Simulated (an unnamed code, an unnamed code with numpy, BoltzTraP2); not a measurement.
## SnGeC2 (invented, CuAu-ordered zincblende type): |S| of holes against n = N_ionised, fitted and tested on a withheld row

System: SnGeC2 (invented, CuAu-ordered zincblende type), 1 Ge, 1 Sn and 2 C in the cell, space group P-4m2. Cell as run: a = 3.385, b = 3.385, c = 4.827 Å, angles 90.0, 90.0, 90.0°, 4 atoms. From the study “SnGeC2 (invented, CuAu-ordered zincblende type): polar coupling, polarons and model mobilities”.

Method: DFT PBEsol, scalar-relativistic, plane waves, PAW (unnamed code). Settings shared by all rows: cutoff 420 eV. The relaxation-time mobilities include in-scattering, computed again from the inputs after a first pass without it. The continuum model cannot tell whether a carrier traps itself on a few atoms, as holes do in many halides and oxides. Two models stand side by side: the polaron model dresses the carrier and counts polar modes alone, while the relaxation-time model keeps the bare mass and adds acoustic and impurity scattering, so their mobilities need not agree. Hellwarth's formula also reads low where kT is well under the phonon energy, by about 3kT/2ħω. These are closed-form models on parabolic, isotropic bands, good for trends.

Parabolic valleys; elastic rates added, polar scattering with in-scattering (Rode's ladder).

The table, with one value held back:

```
n = N_ionised (cm⁻³)  |S| of holes (μV/K)
            1.000e15                 1059
            1.000e16                  863
            1.000e17                    ?
            1.000e18                  492
            1.000e19                  304
            1.000e20                  128
```

**Question.** Fit the rows given and predict the |S| of holes at n = N_ionised = 1.000e17 cm⁻³.

**Law.** For a non-degenerate semiconductor the Seebeck coefficient moves by (k/e) ln 10 = 198 μV/K for each decade of carriers, a straight line in log10 n. Only rows with |S| over 200 μV/K (a picked bound, near the onset of degeneracy) and past any maximum of |S| are used. In symbols, S = c0 + c1 log10 n, with |S| of holes in μV/K.

**Fit.** Least squares on 4 rows: the means are 17 for log10 n and 679.5 for the value; the sums about the means are Sxx = 10 and Sxy = -1881. So c1 = Sxy/Sxx = -188.1 and c0 = 679.5 − c1 × 17 = 3877.2.

```
n = N_ionised (cm⁻³)  log10 n  computed     fit  computed − fit
            1.000e15       15      1059  1055.7             3.3
            1.000e16       16       863   867.6            -4.6
            1.000e18       18       492   491.4             0.6
            1.000e19       19       304   303.3             0.7
```

The slope is -188 μV/K a decade, 95 % of the non-degenerate 198.

**Prediction.** At n = N_ionised = 1.000e17 cm⁻³, log10 n = 17, so the law predicts 679.5 μV/K. The computed value is 675 μV/K, 4.5 below the prediction (0.7 % of it). The row lies between fitted rows, so this is an interpolation. The miss is 1.6 times the rms residual of the fit, 2.9.

Measured cost of this study's runs, whether or not they are used above (PBEsol, SnGeC2, 4 atoms), all on 2 threads of Arm Neoverse V2, shared host:

| program | run | k-mesh | cutoff | dense mesh | runs | wall time |
| --- | --- | --- | --- | --- | --- | --- |
| unnamed code | SCF | 6×6×4 | 420 eV | – | 1 | 1.5 s |
| unnamed code | cell relaxation | 6×6×4 | 420 eV | – | 1 | 8.6 s |
| unnamed code | cell relaxation | 8×8×6 | 420 eV | – | 2 | 7.7 to 12 s each |
| unnamed code | SCF, dense-mesh levels and bands, from a saved state | 8×8×6 | 420 eV | 18×18×12 | 1 | 22 s |
| unnamed code | SCF and states at listed k-points, from a saved state | 8×8×6 | 420 eV | – | 3 | 4.6 to 13 s each |
| BoltzTraP2 | BoltzTraP2 interpolation and integration | – | – | 18×18×12 | 1 | 4.6 s |
| unnamed code | relaxation of atoms and states at listed k-points | 6×6×6 | 420 eV | – | 6 | 5.1 to 21 s each |
| unnamed code | SCF | 6×6×6 | 420 eV | – | 1 | 3.3 s |
| unnamed code | DFPT phonons | 8×8×6 | 420 eV | – | 1 | 2.5 min |

[Launcher and loader lines and one remark on files are left out of these logs.]

[Logs are printed without paths, hosts, clocks, repeated set-up lines and the standing remarks that a program may print on its own settings, such as how far it seeks lower states.]

[Hosts, paths, dates, database ids (printed as entryN), source tags and the programs' standing remarks are cut or masked in the printed files.]
